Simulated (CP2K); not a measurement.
Consider 3-ethynylthiophene at its PBE geometry (Å).

```xyz
11

C     2.1698    1.1225   -1.4569
C     1.2488    0.6870   -0.7941
C     0.1764    0.1837   -0.0110
C    -0.6093   -0.9701   -0.3471
C    -1.5828   -1.2323    0.5836
S    -1.5566   -0.0905    1.8690
C    -0.2411    0.7590    1.1830
H     2.9819    1.5054   -2.0378
H    -0.4466   -1.5663   -1.2415
H    -2.3148   -2.0340    0.5836
H     0.1741    1.6355    1.6692
```

Method: CP2K XAS_TDP, all-electron GAPW, PBEh(45%), aug-cc-pVDZ, TDA, GW2X-corrected core level, ZORA, spin–orbit coupling.

Q: Where do the S L₂,₃-edge lines lie, and how strong are they?

Leading lines: S6 168.93 eV. The leading line of an atom is its first one with 35 % of the strongest within 2.5 eV of its lowest line over the strength cut. Core ionisation energies at this level: S6 171.37/171.46/172.51 eV; the 2p½ level lies 1.10 eV above the 2p3/2 pair.

The first six lines of each atom computed with a strength over 0.0003:

| atom | energy (eV) | states | strength, one atom | above the computed threshold |
| --- | --- | --- | --- | --- |
| S6 (bonded to 2 C) | 167.18 | 1 | 0.0003 |  |
|  | 167.55 | 1 | 0.0021 |  |
|  | 167.83 | 1 | 0.0020 |  |
|  | 168.62 | 1 | 0.0017 |  |
|  | 168.93 | 1 | 0.0040 |  |
|  | 169.58 | 1 | 0.0071 |  |

Lines are vertical, at one geometry, with no vibrational structure. GW2X ionisation energies and lines can be off by 1 to 2 eV either way, and a good line position may hide errors that cancel. Rydberg lines, and the discretised continuum above threshold, depend on the basis and the box.

Run time: 35 s on 2 threads of Arm Neoverse V1, shared host (CP2K, core-level spectrum, PBEh(45%), all-electron, C6H4S, 11 atoms, basis aug-cc-pVDZ).

[Banner, clock and machine lines of the logs are left out without a mark of their own.]

[Logs are printed without paths, hosts, clocks, repeated set-up lines and the standing remarks that a program may print on its own settings, such as how far it seeks lower states.]

[Hosts, paths, dates, database ids (printed as entryN), source tags and the programs' standing remarks are cut or masked in the printed files.]
